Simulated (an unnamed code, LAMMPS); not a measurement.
# Na+ FSI- in 1,3-dioxolane and sulfolane at 300 K (184 atoms): a short ab initio trajectory, part 2 of 3

Wanted: a short trajectory of Na+ FSI- in 1,3-dioxolane and sulfolane at 300 K (184 atoms) with its pair distributions.

unnamed code; Kohn-Sham DFT, PBE+D3(BJ), PAW (set soft_2), plane waves.

The cell: 32 O, 12 S, 44 C, 88 H, 2 N, 4 F and 2 Na. The network of contacts between molecules at the start is that of the classical potential that made the cell. The density was typed from a rule of thumb and may lie off the real one at this temperature. Sampling is at Γ alone, for a cell whose shortest periodic width is 13 Å.

So far. Step 3 (Single point at the start): Neighbours are counted within 1.34 Å (H-C), 1.85 Å (C-C), 1.73 Å (C-O), 2.21 Å (C-S), 1.93 Å (O-S), 3.08 Å (O-Na), 1.98 Å (S-F), 1.98 Å (S-N).

### 4. Dynamics started at 300 K

Without a thermostat the total energy must stay constant, which tests forces and time step. The time step is 0.5 fs, short enough for the stretching of bonds to hydrogen.

input.yaml

```yaml
crystal:
  lattice:
    - [12.73733, 0.0, 0.0]
    - [0.0, 12.73733, 0.0]
    - [0.0, 0.0, 12.73733]
  atoms:
    [... the 184 atom lines of step 3 ...]
kpoints:
  mp_grid: { grid: [1, 1, 1] }
hamiltonian:
  xc: pbe
  dispersion: d3bj
scf:
  occupations: { method: gaussian, width: 0.025 }
output:
  forces: true
  stress: true
md:
  timestep: 0.5
  n_steps: 120
  ensemble: nve
  temperature: 300
  initial_velocities: maxwell_boltzmann
  seed: 4300
```

Command:

```bash
dft run input.yaml --threads 4 --pin off --max-ram 8192MiB --backend cpu --events-out ev --progress --plain --runs-dir out
```

Numbers of over 12 decimals in the logs are rounded to 6 here.

Log:

```text
Warning: md: disabling space-group detection — thermal motion breaks the input geometry's symmetry, so no spatial operation reduces the k-mesh or symmetrises the density; time reversal is kept, so that k and −k are solved as one point where they differ and the mesh holds both, and exact exchange and, on two spinor components, a DFT+U term hold to it where the run has them: [...]
Warning: output.stress: scf.convergence.dr2_threshold = 1e-7 eV (the SCF's general default) is looser than the 1.08e-8 eV advised for a printed stress (1e-10 eV for each atom of the cell: 184, of which 108 are counted). What an SCF threshold leaves in a stress goes as its square root, and in the free energy as the threshold itself, and one threshold admits the most on a small cell: [...]
[...]
Crystal: 184 atoms, lattice volume = 2066.499 Å³
Basis set: ecut = 420 eV, 40483 PW (Γ), exchange–correlation on 180×180×180 points (8 copies of the dense FFT grid, shifted against one another)
Bands: 476, of which v1, the nominal top of the filled ones, is band 292 counted from 1 (291 counted from 0)
Symmetry: 1 space group operations
k-points: 1
[...]
SCF iter   1: F=—  HF=-48389.318438 eV  |F-HF|=—  |Δ(HF+E_count)|=         —  Δρ=7.10e-3  dr2=1.65e0  ethr=1.77e-3  ⟨swp⟩=6.0  Hψ=2308  notcnv=0  defer=58
[...]
SCF iter  11: F=-48388.731375 eV  HF=-48388.731375 eV  |F-HF|=3.04e-8  |Δ(HF+E_count)|=   2.43e-8  Δρ=1.72e-6  dr2=5.65e-8  ethr=1.71e-11  ⟨swp⟩=4.0  Hψ=1240  notcnv=0
SCF 1 converged in 11 iterations: F = -48388.731375 eV  dr2 = 5.65e-8
[...]
md step     0: t =     0.00 fs  T =   300.0 K  F+E_penalty+E_count = -48388.73137458 eV  E_kin = 7.096374 eV  conserved = -48381.63500064 eV  P_inst = 3.9703 GPa  (11 SCF iters)
[... from here on, the SCF cycles and remarks between the steps are left out ...]
md step     1: t =     0.50 fs  T =   300.4 K  F+E_penalty+E_count = -48388.74133634 eV  E_kin = 7.106823 eV  conserved = -48381.63451301 eV  P_inst = 4.0677 GPa  (8 SCF iters)
md step     2: t =     1.00 fs  T =   304.4 K  F+E_penalty+E_count = -48388.83657569 eV  E_kin = 7.201147 eV  conserved = -48381.63542863 eV  P_inst = 4.0807 GPa  (8 SCF iters)
md step     3: t =     1.50 fs  T =   311.4 K  F+E_penalty+E_count = -48389.00395574 eV  E_kin = 7.366415 eV  conserved = -48381.63754047 eV  P_inst = 4.0030 GPa  (8 SCF iters)
md step     4: t =     2.00 fs  T =   320.0 K  F+E_penalty+E_count = -48389.21057751 eV  E_kin = 7.570380 eV  conserved = -48381.64019796 eV  P_inst = 3.8361 GPa  (8 SCF iters)
md step     5: t =     2.50 fs  T =   328.5 K  F+E_penalty+E_count = -48389.41402234 eV  E_kin = 7.771608 eV  conserved = -48381.64241428 eV  P_inst = 3.5880 GPa  (5 SCF iters)
md step     6: t =     3.00 fs  T =   335.4 K  F+E_penalty+E_count = -48389.57762688 eV  E_kin = 7.934326 eV  conserved = -48381.64330099 eV  P_inst = 3.2718 GPa  (4 SCF iters)
md step     7: t =     3.50 fs  T =   340.0 K  F+E_penalty+E_count = -48389.68411714 eV  E_kin = 8.041480 eV  conserved = -48381.64263711 eV  P_inst = 2.9034 GPa  (4 SCF iters)
md step     8: t =     4.00 fs  T =   342.4 K  F+E_penalty+E_count = -48389.73936075 eV  E_kin = 8.098364 eV  conserved = -48381.64099686 eV  P_inst = 2.5005 GPa  (4 SCF iters)
md step     9: t =     4.50 fs  T =   343.5 K  F+E_penalty+E_count = -48389.76446464 eV  E_kin = 8.125230 eV  conserved = -48381.63923479 eV  P_inst = 2.0811 GPa  (4 SCF iters)
md step    10: t =     5.00 fs  T =   344.4 K  F+E_penalty+E_count = -48389.78344352 eV  E_kin = 8.145566 eV  conserved = -48381.63787706 eV  P_inst = 1.6636 GPa  (9 SCF iters)
md step    11: t =     5.50 fs  T =   345.7 K  F+E_penalty+E_count = -48389.81508307 eV  E_kin = 8.178078 eV  conserved = -48381.63700553 eV  P_inst = 1.2657 GPa  (5 SCF iters)
md step    12: t =     6.00 fs  T =   348.1 K  F+E_penalty+E_count = -48389.87107111 eV  E_kin = 8.234515 eV  conserved = -48381.63655657 eV  P_inst = 0.9040 GPa  (4 SCF iters)
md step    13: t =     6.50 fs  T =   351.7 K  F+E_penalty+E_count = -48389.95652815 eV  E_kin = 8.319947 eV  conserved = -48381.63658069 eV  P_inst = 0.5926 GPa  (4 SCF iters)
md step    14: t =     7.00 fs  T =   356.5 K  F+E_penalty+E_count = -48390.06924267 eV  E_kin = 8.432015 eV  conserved = -48381.63722760 eV  P_inst = 0.3425 GPa  (4 SCF iters)
md step    15: t =     7.50 fs  T =   361.8 K  F+E_penalty+E_count = -48390.19774234 eV  E_kin = 8.559200 eV  conserved = -48381.63854273 eV  P_inst = 0.1608 GPa  (4 SCF iters)
md step    16: t =     8.00 fs  T =   367.0 K  F+E_penalty+E_count = -48390.32109305 eV  E_kin = 8.680820 eV  conserved = -48381.64027256 eV  P_inst = 0.0500 GPa  (4 SCF iters)
md step    17: t =     8.50 fs  T =   370.8 K  F+E_penalty+E_count = -48390.41310923 eV  E_kin = 8.771265 eV  conserved = -48381.64184432 eV  P_inst = 0.0071 GPa  (4 SCF iters)
md step    18: t =     9.00 fs  T =   372.4 K  F+E_penalty+E_count = -48390.45111922 eV  E_kin = 8.808537 eV  conserved = -48381.64258230 eV  P_inst = 0.0235 GPa  (4 SCF iters)
md step    19: t =     9.50 fs  T =   371.3 K  F+E_penalty+E_count = -48390.42608850 eV  E_kin = 8.784024 eV  conserved = -48381.64206447 eV  P_inst = 0.0847 GPa  (5 SCF iters)
md step    20: t =    10.00 fs  T =   368.1 K  F+E_penalty+E_count = -48390.34865770 eV  E_kin = 8.708221 eV  conserved = -48381.64043654 eV  P_inst = 0.1715 GPa  (9 SCF iters)
md step    21: t =    10.50 fs  T =   363.9 K  F+E_penalty+E_count = -48390.24646556 eV  E_kin = 8.608016 eV  conserved = -48381.63844909 eV  P_inst = 0.2616 GPa  (4 SCF iters)
md step    22: t =    11.00 fs  T =   360.0 K  F+E_penalty+E_count = -48390.15254131 eV  E_kin = 8.515444 eV  conserved = -48381.63709753 eV  P_inst = 0.3325 GPa  (4 SCF iters)
md step    23: t =    11.50 fs  T =   357.4 K  F+E_penalty+E_count = -48390.09024077 eV  E_kin = 8.453210 eV  conserved = -48381.63703085 eV  P_inst = 0.3642 GPa  (5 SCF iters)
[...]
md step   113: t =    56.50 fs  T =   351.5 K  F+E_penalty+E_count = -48389.95394953 eV  E_kin = 8.315104 eV  conserved = -48381.63884566 eV  P_inst = 0.3899 GPa  (5 SCF iters)
md step   114: t =    57.00 fs  T =   353.2 K  F+E_penalty+E_count = -48389.99426516 eV  E_kin = 8.354804 eV  conserved = -48381.63946067 eV  P_inst = 0.5303 GPa  (4 SCF iters)
md step   115: t =    57.50 fs  T =   355.2 K  F+E_penalty+E_count = -48390.04056681 eV  E_kin = 8.401150 eV  conserved = -48381.63941649 eV  P_inst = 0.5994 GPa  (4 SCF iters)
md step   116: t =    58.00 fs  T =   357.4 K  F+E_penalty+E_count = -48390.09336608 eV  E_kin = 8.454293 eV  conserved = -48381.63907260 eV  P_inst = 0.5940 GPa  (4 SCF iters)
md step   117: t =    58.50 fs  T =   360.0 K  F+E_penalty+E_count = -48390.15602692 eV  E_kin = 8.516815 eV  conserved = -48381.63921210 eV  P_inst = 0.5172 GPa  (4 SCF iters)
md step   118: t =    59.00 fs  T =   362.9 K  F+E_penalty+E_count = -48390.22407030 eV  E_kin = 8.583981 eV  conserved = -48381.64008942 eV  P_inst = 0.3785 GPa  (4 SCF iters)
md step   119: t =    59.50 fs  T =   365.3 K  F+E_penalty+E_count = -48390.28195577 eV  E_kin = 8.640856 eV  conserved = -48381.64110005 eV  P_inst = 0.1933 GPa  (5 SCF iters)
md step   120: t =    60.00 fs  T =   366.5 K  F+E_penalty+E_count = -48390.31197031 eV  E_kin = 8.670565 eV  conserved = -48381.64140518 eV  P_inst = -0.0190 GPa  (9 SCF iters)
SCF converged after 9 iterations
Free energy (F): -48390.311970 eV
[...]
Internal energy: -48390.311970 eV  (E = F + TS)
E sigma→0 (E₀):  -48390.311970 eV
Fermi energy:    2.462502 eV
[...]
--- Forces (eV/Å), atoms counted from 1 ---
  atom   1  O      1.11553040    -0.01062480     1.05684801
  atom   2  S     -1.32857429     0.34810059    -1.28159827
  atom   3  O      0.54513654     0.41059810    -0.21350837
  atom   4  C     -0.29774996     1.73322456     1.46460462
  atom   5  C     -0.71219419    -2.25818623    -1.11950385
  atom   6  C     -0.31914160     0.79764254     2.06974841
  atom   7  C      0.08709995    -0.87704238    -2.25353386
  atom   8  H     -0.35066994    -0.24002682     0.14730976
  atom   9  H      0.13657503    -1.90380623    -0.71315914
  atom  10  H      0.22959024     0.87043269    -0.01258239
  atom  11  H      0.28944737     0.17113987    -0.25905243
  atom  12  H     -0.25996317    -0.40897181     0.00642683
  atom  13  H      1.06998209     0.49075839    -0.29860606
  atom  14  H     -0.07330419     1.08102358     1.12417144
[...]
atom 183  Na     0.22872072     0.11157621    -0.12191718
  atom 184  Na     0.43994703     0.29341297     0.23452373
  max |Σ_I F_I| component: 1.26e-4 eV/Å
--- Stress (GPa, compression-positive) ---
        0.553014       0.058395       1.041756
        0.058395      -1.340507       0.184708
        1.041756       0.184708      -0.621382
  P = ⅓ Tr σ = -0.4696 GPa (-4.696 kbar)
--- MD trajectory: 120 steps, t = 0.0 → 60.0 fs ---
  final state: T = 366.5 K   F+E_penalty+E_count = -48390.31197031 eV   E_kin = 8.670565 eV
  conserved energy: peak-to-peak 8.788e-3 eV (4.776e-5 eV/atom) over 60.0 fs
```

Elapsed: 28 min, on 4 threads of Arm Neoverse V2, shared host; peak memory 3.2 GiB.

The program notes that the SCF threshold is loose for the stress and it switched symmetry off.

Rows from the run:

```csv
time (fs),T (K),potential (meV/atom),conserved (meV/atom)
0.0,300,0.0,0.00
4.0,342,-5.5,-0.03
8.0,367,-8.6,-0.03
12.0,356,-7.2,-0.02
16.0,331,-4.0,-0.01
20.0,330,-3.9,-0.03
24.0,356,-7.2,-0.04
28.0,342,-5.4,-0.01
32.0,320,-2.5,-0.02
36.0,337,-4.8,-0.03
40.0,352,-6.7,-0.02
44.0,347,-6.0,-0.01
48.0,351,-6.6,-0.03
52.0,349,-6.4,-0.02
56.0,350,-6.5,-0.02
60.0,367,-8.6,-0.03
```

Mean square displacement from the first frame to the last: O 0.073 Å², S 0.026 Å², C 0.070 Å², H 0.17 Å², N 0.061 Å², F 0.14 Å², Na 0.051 Å².

Table of mean square displacement by time lag:

```csv
time lag (fs),C (Å²),F (Å²),H (Å²),N (Å²),Na (Å²),O (Å²),S (Å²)
0.5,1.9e-5,1.9e-5,1.9e-4,2.4e-5,6.7e-6,1.5e-5,8.1e-6
1.5,1.7e-4,1.7e-4,0.00166,2.2e-4,6.0e-5,1.3e-4,7.2e-5
2.5,4.7e-4,4.7e-4,0.00443,6.1e-4,1.7e-4,3.7e-4,2.0e-4
4.0,0.00117,0.00121,0.0104,0.00157,4.2e-4,9.3e-4,5.0e-4
5.0,0.00180,0.00189,0.0150,0.00244,6.4e-4,0.00143,7.7e-4
6.5,0.00292,0.00318,0.0222,0.00409,0.00107,0.00236,0.00126
7.5,0.00378,0.00422,0.0269,0.00540,0.00140,0.00309,0.00163
9.0,0.00518,0.00603,0.0338,0.00765,0.00197,0.00431,0.00224
10.0,0.00619,0.00740,0.0383,0.00931,0.00240,0.00521,0.00266
11.5,0.00776,0.00969,0.0449,0.0120,0.00311,0.00665,0.00332
12.5,0.00882,0.0114,0.0491,0.0140,0.00363,0.00766,0.00375
14.0,0.0104,0.0141,0.0548,0.0171,0.00446,0.00924,0.00437
15.0,0.0115,0.0160,0.0578,0.0192,0.00505,0.0103,0.00475
16.0,0.0125,0.0180,0.0599,0.0215,0.00567,0.0114,0.00512
17.5,0.0139,0.0212,0.0615,0.0250,0.00666,0.0131,0.00561
18.5,0.0148,0.0234,0.0616,0.0274,0.00734,0.0143,0.00590
20.0,0.0161,0.0268,0.0610,0.0312,0.00842,0.0160,0.00628
21.0,0.0170,0.0291,0.0606,0.0338,0.00916,0.0172,0.00651
22.5,0.0182,0.0326,0.0607,0.0378,0.0103,0.0190,0.00681
23.5,0.0190,0.0351,0.0615,0.0406,0.0111,0.0202,0.00699
25.0,0.0203,0.0387,0.0638,0.0447,0.0124,0.0221,0.00723
26.0,0.0211,0.0412,0.0658,0.0475,0.0133,0.0234,0.00739
27.5,0.0224,0.0449,0.0692,0.0516,0.0146,0.0253,0.00761
28.5,0.0234,0.0474,0.0714,0.0544,0.0155,0.0267,0.00775
30.0,0.0248,0.0512,0.0750,0.0583,0.0169,0.0288,0.00797
```

The drift taken off is the plain mean over atoms, not the centre of mass, so with hydrogen in the cell the heavy atoms' values at short lags are too large.

Over the second half of 60 fs the temperature averages 346 K, rising from about 327 to 356 K (means over the first and last quarter of that half). The conserved energy stays within 0.048 meV/atom, peak to peak. From first frame to last H has the largest mean square displacement, 0.17 Å² at the end; the farthest move is 0.98 Å. The mean temperature of 346 K lies well off the 300 K of the input: without a thermostat, the energy that the start releases heats the cell. The run spans 0.06 ps, too short for its means to be equilibrium values.

### 5. Distances and neighbours late in the run

The g(r) is a mean over the second half; what follows it is taken at the last frame.

Bonds before and after, by the cutoffs listed below:

```csv
pair,bonds before,bonds after,mean before (Å),mean after (Å),spread before (Å),spread after (Å)
H-C,88,88,1.092,1.098,0.027,0.026
C-C,28,28,1.513,1.562,0.036,0.037
C-O,16,16,1.417,1.441,0.029,0.039
C-S,16,16,1.763,1.816,0.038,0.047
O-S,24,24,1.451,1.458,0.021,0.022
O-Na,11,11,2.449,2.406,0.139,0.116
S-F,4,4,1.580,1.568,0.023,0.022
S-N,4,4,1.537,1.612,0.035,0.027
```

Density 1.34 g/cm³, 11.23 Å³ an atom.

Mean of 14 frames. g(r), total and by pair (bins of 0.2 Å):

```csv
r (Å),total,H-H,H-C,H-O,H-S,H-F,H-N
1.00,1.89,0.00,8.25,0.00,0.00,0.00,0.00
1.20,1.65,0.00,7.22,0.00,0.00,0.00,0.00
1.40,0.98,0.00,0.00,0.00,0.00,0.00,0.00
1.60,0.73,0.27,0.00,0.00,0.00,0.00,0.00
1.80,0.82,2.59,0.01,0.00,0.00,0.00,0.00
2.00,0.43,0.29,0.44,1.49,0.00,0.04,0.00
2.20,1.46,0.47,4.22,1.09,0.81,0.48,0.00
2.40,1.18,1.56,0.33,0.73,3.33,0.84,0.00
2.60,1.05,1.60,0.45,1.31,0.27,0.67,0.00
2.80,0.98,1.26,0.78,1.56,0.21,0.41,0.00
3.00,0.74,1.15,0.80,0.85,0.61,0.54,0.00
3.20,0.82,0.89,0.88,1.11,1.14,0.94,0.06
3.40,1.04,0.72,1.54,1.39,1.02,0.89,0.36
3.60,0.97,0.84,0.99,0.86,1.62,0.63,0.67
3.80,0.91,1.27,0.81,0.59,1.01,0.85,0.55
4.00,0.92,1.13,0.88,0.84,0.80,0.78,1.25
4.20,0.96,0.98,0.79,0.87,0.80,1.08,1.20
4.40,0.99,1.07,0.85,1.09,1.08,1.06,1.38
4.60,0.95,0.88,0.91,1.06,0.82,0.89,1.46
4.80,0.94,0.87,0.92,1.06,0.89,1.35,1.54
5.00,1.03,0.98,1.00,1.00,0.91,0.67,1.30
5.20,0.98,0.84,1.04,0.95,1.00,0.99,1.31
5.40,0.99,0.94,0.94,1.04,1.06,0.88,1.53
5.60,1.06,1.01,0.98,1.11,1.01,0.91,1.20
5.80,1.08,1.03,1.08,1.08,1.08,1.19,0.77
6.00,1.06,1.03,1.08,1.08,1.16,1.25,0.89
6.20,1.04,0.95,1.01,1.13,1.25,1.12,1.34
```

Bonds by pair of elements; cutoffs follow the first minimum of g(r), held within bounds set by covalent radii, and pairs that aren't listed don't count as bonded:

```csv
pair A-B,cutoff (Å),bonds,mean length (Å),spread (Å),shortest (Å),B about A,A about B
H-C,1.34,88,1.10,0.026,1.04,1,2
C-C,1.85,28,1.56,0.037,1.49,1.27,1.27
C-O,1.73,16,1.44,0.039,1.35,0.364,0.5
C-S,2.21,16,1.82,0.047,1.72,0.364,1.33
O-S,1.93,24,1.46,0.022,1.42,0.75,2
O-Na,2.88,11,2.41,0.116,2.15,0.344,5.5
S-F,1.98,4,1.57,0.022,1.53,0.333,1
S-N,2.08,4,1.61,0.027,1.57,0.333,2
```

How many atoms have how many bonded neighbours:

```csv
element,mean,1,2,3,4,5,6
C,4,0,0,0,44,0,0
F,1,4,0,0,0,0,0
H,1,88,0,0,0,0,0
N,2,0,2,0,0,0,0
Na,5.5,0,0,0,0,1,1
O,1.59,15,15,2,0,0,0
S,4,0,0,0,12,0,0
```

Bond angles, per cent of each kind in bins of 5°:

```csv
angle (°),C-C-H,H-C-H,H-C-S,H-C-O,C-S-O
90–95,0.0,0.0,3.1,0.0,0.0
95–100,1.8,4.5,3.1,0.0,0.0
100–105,9.8,11.4,31.2,6.2,3.1
105–110,23.2,34.1,34.4,53.1,37.5
110–115,44.6,29.5,25.0,31.2,50.0
115–120,17.0,18.2,0.0,6.2,9.4
120–125,3.6,2.3,3.1,3.1,0.0
```

Bond angles (no mean is given where the spread exceeds 20°):

```csv
angle,count,mean (°),spread (°)
C-C-H,112,111,4.8
H-C-H,44,110,4.9
H-C-S,32,107,5.3
H-C-O,32,110,4.1
C-S-O,32,110,3.5
```

Bond length by coordination (bonds to H left out):

```csv
element,coordination,atoms,mean bond length (Å)
Na,5,1,2.38
Na,6,1,2.43
O,1,15,1.46
O,2,15,1.74
O,3,2,1.77
```

Rings of the network by King's shortest-path rule, up to 12 atoms, one path for each pair of neighbours; H, halogens, alkali and alkaline-earth atoms are left out, and the last column divides by all other atoms, bonded or not:

```csv
ring size (atoms),rings,per network atom
5,12,0.133
```

By these cutoffs all C atoms have 4, all F atoms have 1, all H atoms have 1 and all N atoms have 2 bonded neighbours. The C-C-H angle averages 111° with a spread of 5°. All rings counted have 5 atoms.

(Part 2 of 3 ends here.)

[Logs are printed without paths, hosts, clocks, repeated set-up lines and the standing remarks that a program may print on its own settings, such as how far it seeks lower states.]

[Hosts, paths, dates, database ids (printed as entryN), source tags and the programs' standing remarks are cut or masked in the printed files.]
